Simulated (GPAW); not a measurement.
**free-standing triangular Fe monolayer, spacing 3.024 A: anisotropy with GPAW**

Aim: the anisotropy of free-standing triangular Fe monolayer, spacing 3.024 A from the Kohn–Sham states of one collinear run.

Method: revPBE; plane waves with GPAW's PAW setups, scalar-relativistic, in GPAW 26.7.0.

## (1) Set-up

The cell holds 1 atom: 1 Fe. Cell: a = 3.024 Å, b = 3.024 Å, c = 14.000 Å, α = 90.0°, β = 90.0°, γ = 120.0°. model lattice. Vacuum lies along c.

Coordinates:

```cif
data_structure
_symmetry_space_group_name_H-M 'P 1'
_symmetry_Int_Tables_number 1
_cell_length_a 3.0240
_cell_length_b 3.0240
_cell_length_c 14.0000
_cell_angle_alpha 90.000
_cell_angle_beta 90.000
_cell_angle_gamma 120.000
_cell_volume 110.87
loop_
_atom_site_label
_atom_site_type_symbol
_atom_site_fract_x
_atom_site_fract_y
_atom_site_fract_z
_atom_site_occupancy
Fe1 Fe 0.00000 0.00000 0.50000 1
```

## (2) Self-consistent state

All later steps read the density of this run.

File order1.py:

```python
import json
import numpy as np
from ase import Atoms
from ase.parallel import paropen, parprint
from gpaw import GPAW

atoms = Atoms(['Fe'],
    cell=[[3.024, 0.0, 0.0],
         [-1.512, 2.618861, 0.0],
         [0.0, 0.0, 14.0]],
    scaled_positions=[[0.0, 0.0, 0.5]],
    pbc=True,
    magmoms=[2.8])
atoms.calc = GPAW(mode={'name': 'pw', 'ecut': 550},
    xc='revPBE',
    kpts={'size': (10, 10, 1), 'gamma': True},
    occupations={'name': 'fermi-dirac', 'width': 0.01},
    convergence={'density': 1e-05, 'energy': 1e-05},
    maxiter=200,
    eigensolver='rmm-diis',
    symmetry={'tolerance': 1e-4},
    txt='order1.txt')
e = atoms.get_potential_energy(force_consistent=True)
res = {'free_energy': e, 'energy_sigma0': atoms.get_potential_energy(), 'fermi_energy': atoms.calc.get_fermi_level()}
res['moments'] = atoms.get_magnetic_moments().tolist()
res['total'] = atoms.get_magnetic_moment()
parprint('site moments (muB):', np.round(res['moments'], 3))
parprint(f"total moment: {res['total']:.3f} muB")
parprint(f'free energy: {e:.6f} eV')
atoms.calc.write('order1.gpw')
with paropen('results.json', 'w') as f:
    json.dump(res, f)
```

On the command line:

```sh
$ OMP_NUM_THREADS=1 python3 order1.py > order1.log
```

The log of the run:

```text
site moments (muB): [3.123]
total moment: 3.220 muB
free energy: -6.335147 eV

--- order1.txt ---
Input parameters:
  mode=PW(ecut=550),
  convergence={'density': 1e-05, 'energy': 1e-05},
  eigensolver=RMMDIIS(niter=1, diis_steps=1, max_buffer_mem=209715200, trial_step=None),
  kpts=MonkhorstPack(size=(10, 10, 1), gamma=True),
  maxiter=200,
  occupations=Occupations(name='fermi-dirac', width=0.01),
  symmetry=Symmetry(tolerance=0.0001),
  xc=XC(name='revPBE')

Diagonalizing LCAO Hamiltonian
Converting LCAO to pw mode

       Fe

Atoms  # Å, Bohr magnetons
|   | symbol |        x |        y |        z |    initial magnetic moments |
|---|--------|----------|----------|----------|-----------------------------|
| 0 |     Fe | 0.000000 | 0.000000 | 7.000000 | ( 0.0000,  0.0000,  2.8000) |

Unit cell  # Å
| periodic |         x |        y |         z |   lengths |     angles |
|----------|-----------|----------|-----------|-----------|------------|
|      yes |  3.024000 | 0.000000 |  0.000000 |  3.024000 |  90.000000 |
|      yes | -1.512000 | 2.618861 |  0.000000 |  3.024000 |  90.000000 |
|      yes |  0.000000 | 0.000000 | 14.000000 | 14.000000 | 119.999998 |

Number of symmetries: 24

BZ-sampling:
  Number of BZ points: 100
  Number of IBZ points: 14

  Monkhorst-Pack size: [10, 10, 1]
  Monkhorst-Pack shift: [0.05, 0.05, 0.0]

Plane wave coefficients: 3264
Cutoff: 550.0 eV

Spin-components: 2 (collinear spins)
Bands:           9
Projectors:      6
Spin-degeneracy: 1
Datatype:        complex128

Parallelization:
  kpt:    1
  domain: 1
  band:   1

Density:
  Valence electrons: 8.0
  Components: 2
  Grid points: [18 18 80]
  Charge: 0.0  # |e|

Potential:
  Grid points: [18 18 80]

[... setups left out ...]
Reference energy: -34623.248058  # eV

eigensolver:
  RMMDIIS
  Converge bands: occupied

density mixing:
  MSR1-Mixer
  Pratt-step length: 0.05
  Maximum mixing coefficient: 0.75
  Old densities: 10
  SVD Regularization: 0.005
  Good broyden scale: 1.0
  Trust region scale: 1.0
  Backstep threshold: 4.0
  History deletion threshold: 6.0
  Fourier metric: weight=20.0, sigma=0.015

occupation numbers:
  Fermi-Dirac:
    width: 0.0100  # eV

poisson solver:
  ecut: 4400.0  # eV

xc functional:
  name: revPBE with 2 nearest neighbor stencil

convergence criteria:
- Maximum integral of absolute [dens]ity change: 1e-05 electrons / valence electron
- Maximum [total energy] change in last 3 cyles: 1e-05 eV / valence electron
- Maximum integral of absolute [eigenst]ate change: 4e-08 eV^2 / valence electron
maximum number of iterations: 200

SCF iterations
|iter     |      energy | eigst |  dens |  magmom |
|---------|-------------|-------|-------|---------|
|iter:   1|       0s |   -6.233508 | +0.26 |       |  +2.8052|
|iter:   2|       1s |   -6.330628 | -0.61 | -0.70 |  +2.8200|
|iter:   3|       2s |   -6.189506 | -0.30 | -0.73 |  +2.9254|
|iter:   4|       2s |   -6.286626 | -1.19 | -1.06 |  +3.1027|
|iter:   5|       3s |   -6.327653 | -1.55 | -1.37 |  +3.2207|
|iter:   6|       4s |   -6.332719 | -2.13 | -1.85 |  +3.2305|
|iter:   7|       4s |   -6.334041 | -2.65 | -2.39 |  +3.2236|
|iter:   8|       5s |   -6.334438 | -2.92 | -2.72 |  +3.2206|
|iter:   9|       6s |   -6.334612 | -3.25 | -3.32 |  +3.2200|
|iter:  10|       6s |   -6.334724 | -3.74 | -3.61 |  +3.2199|
|iter:  11|       7s |   -6.334667 | -3.53 | -3.79 |  +3.2200|
|iter:  12|       8s |   -6.334772 | -4.42 | -3.94 |  +3.2201|
|iter:  13|       8s |   -6.334776 | -4.79 | -4.00 |  +3.2202|
|iter:  14|       9s |   -6.334778c| -5.24 | -4.11 |  +3.2200|
|iter:  15|      10s |   -6.334778c| -5.73 | -4.61 |  +3.2200|
|iter:  16|      10s |   -6.334779c| -6.05 | -4.73 |  +3.2200|
|iter:  17|      11s |   -6.334779c| -6.28 | -5.03c|  +3.2200|
|iter:  18|      12s |   -6.334779c| -6.39 | -5.38c|  +3.2200|
|iter:  19|      12s |   -6.334779c| -6.22 | -5.49c|  +3.2200|
|iter:  20|      13s |   -6.334779c| -7.32 | -5.62c|  +3.2200|
|iter:  21|      13s |   -6.334779c| -7.74c| -5.93c|  +3.2200|

Converged in 21 steps
Energy contributions relative to reference atoms: (reference = -34623.248058)

Energy contributions:
  Kinetic:           7.493903
  Coulomb:          -6.315992
  Zero:             -0.043589
  External:          0.000000
  Xc:               -7.468732
  Entropy:          -0.000737
  Spinorbit:         0.000000
  ----------------------------
  Free energy:      -6.335147
  Extrapolated:     -6.334779

dipole moment: (-3.640703, -6.305883, -0.000069)  # |e|*Ang

Total magnetic moment: (0.000000, 0.000000, 3.219999)

Local magnetic moments
|        x |        y |        z |
|----------|----------|----------|
| 0.000000 | 0.000000 | 3.122716 |  # Fe   0

Fermi level: -2.225
Eigenvalues  # (at kpt = [0.000, 0.000, 0.000])
| band index |      eig [eV] | occ [0-1] |      eig [eV] | occ [0-1] |
|------------|---------------|-----------|---------------|-----------|
|          0 |        -6.883 |     1.000 |        -6.413 |     1.000 |
|          1 |        -5.367 |     1.000 |        -1.961 |     0.000 |
|          2 |        -4.763 |     1.000 |        -1.833 |     0.000 |
|          3 |        -4.762 |     1.000 |        -1.832 |     0.000 |
|          4 |        -4.524 |     1.000 |        -1.506 |     0.000 |
|          5 |        -4.524 |     1.000 |        -1.455 |     0.000 |
|          6 |        -1.726 |     0.000 |        -1.455 |     0.000 |
|          7 |        14.935 |     0.000 |        15.990 |     0.000 |
|          8 |        14.935 |     0.000 |        15.990 |     0.000 |

No gap
No difference between direct/indirect transitions
```

Wall time 17 s (1 MPI rank of Intel Xeon Platinum 8375C at 2.90GHz (Ice Lake), shared host); peak memory 0.2 GiB.

Numbers from this step:

```yaml
magnetization: 3.220 μB
final_state: ferromagnetic
largest_moment: 3.123 μB
```

After 21 cycles the largest moment stands at 3.12 μB.

## (3) States for the response

The steps that follow sum over empty states, which the ground-state run does not converge; 9 states a spin are converged here at the frozen density and written with their wave functions.

It starts from the saved density of the lowest of the states tried.

File nscf.py:

```python
from gpaw import GPAW

calc = GPAW('order1.gpw').fixed_density(
    kpts={'size': (10, 10, 1), 'gamma': True},
    nbands=13,
    convergence={'bands': 9, 'eigenstates': 1e-9},
    eigensolver='ppcg',
    parallel={'domain': 1},
    txt='nscf.txt')
calc.write('nscf.gpw', mode='all')
```

On the command line:

```sh
$ OMP_NUM_THREADS=1 python3 nscf.py > nscf.log
```

The log of the run:

```text
Input parameters:
  mode=PW(ecut=550),
  convergence={'bands': 9, 'eigenstates': 1e-09},
  eigensolver=PPCG(niter=2, min_niter=1, max_buffer_mem=209715200, blocksize=None, rr_modulo=5, include_cg=True, promote_inner_dtype=False, tolerances=None),
  gpts=array([18, 18, 80]),
  kpts=MonkhorstPack(size=(10, 10, 1), gamma=True),
  maxiter=200,
  nbands=13,
  occupations=Occupations(name='fermi-dirac', width=0.01),
  parallel={'domain': 1},
  symmetry=Symmetry(tolerance=0.0001),
  xc=XC(name='revPBE')
```

Run time: 17 s. Hardware: 1 MPI rank; peak memory 0.22 GiB.

## (4) Magnetocrystalline anisotropy

Spin–orbit coupling is added in the basis of the saved states for each direction of the moments. The change in the band energy is the anisotropy energy, with no new self-consistent run.

File anisotropy.py:

```python
import json
import numpy as np
from ase.parallel import paropen, parprint
from gpaw import GPAW
from gpaw.spinorbit import soc_eigenstates

calc = GPAW('nscf.gpw')
angles = [[0.0, 0.0], [90.0, 0.0], [90.0, 90.0]]  # theta, phi in degrees
res = {'rows': []}
for scale in [1.0]:
    e0 = None
    for theta, phi in angles:
        soc = soc_eigenstates(calc, n2=9, scale=scale, theta=theta, phi=phi)
        e = soc.calculate_band_energy()
        e0 = e if e0 is None else e0
        orbital = soc.get_orbital_magnetic_moments()
        res['rows'].append([scale, theta, phi, 1000 * (e - e0), orbital.tolist()])
        parprint(f'scale {scale} theta {theta:6.1f} phi {phi:6.1f}  dE = {1000 * (e - e0):9.4f} meV  |L| =', np.round(np.linalg.norm(orbital, axis=1), 4))
with paropen('results.json', 'w') as f:
    json.dump(res, f)
```

On the command line:

```sh
$ OMP_NUM_THREADS=1 python3 anisotropy.py > anisotropy.log
```

The log of the run:

```text
scale 1.0 theta    0.0 phi    0.0  dE =    0.0000 meV  |L| = [0.1413]
scale 1.0 theta   90.0 phi    0.0  dE =    0.6470 meV  |L| = [0.1139]
scale 1.0 theta   90.0 phi   90.0  dE =    0.6471 meV  |L| = [0.1139]
```

The job ended after 3 s (1 MPI rank; peak memory 0.15 GiB).

Directions, in the order of the table: the normal; the first cell vector; the in-plane normal to it.

Theta from the Cartesian z axis, phi from x; spin up lies along the direction. Anisotropy, by row:

| spin-orbit scale | theta (degrees) | phi (degrees) | band energy less the first direction's (meV a cell) | orbital moment of atom 1 along the direction (μB) | sum of orbital moments along the direction (μB a cell) |
| --- | --- | --- | --- | --- | --- |
| 1 | 0 | 0 | 0 | 0.1413 | 0.1413 |
| 1 | 90 | 0 | 0.647 | 0.1139 | 0.1139 |
| 1 | 90 | 90 | 0.6471 | 0.1139 | 0.1139 |

## (5) What came out

- state: ferromagnetic
- largest site moment: 3.12 μB
- spread of the directions' energies: 0.647 meV a cell
- easiest direction tried: the normal

About the ferromagnetic state the directions differ by 0.647 meV a cell, with the normal easiest. No opposed order was compared. The anisotropy comes from the force theorem at a frozen potential; it needs a check on a finer mesh, and shape anisotropy is not in it.

[Logs and program files are shortened in this print: banners, set-up blocks, solver, clock and traceback lines can be left out without a mark of their own.]

[Logs are printed without paths, hosts, clocks, repeated set-up lines and the standing remarks that a program may print on its own settings, such as how far it seeks lower states.]

[Hosts, paths, dates, database ids (printed as entryN), source tags and the programs' standing remarks are cut or masked in the printed files.]

[Where a cell is said to come from a database of computed structures, the database is the Materials Project.]
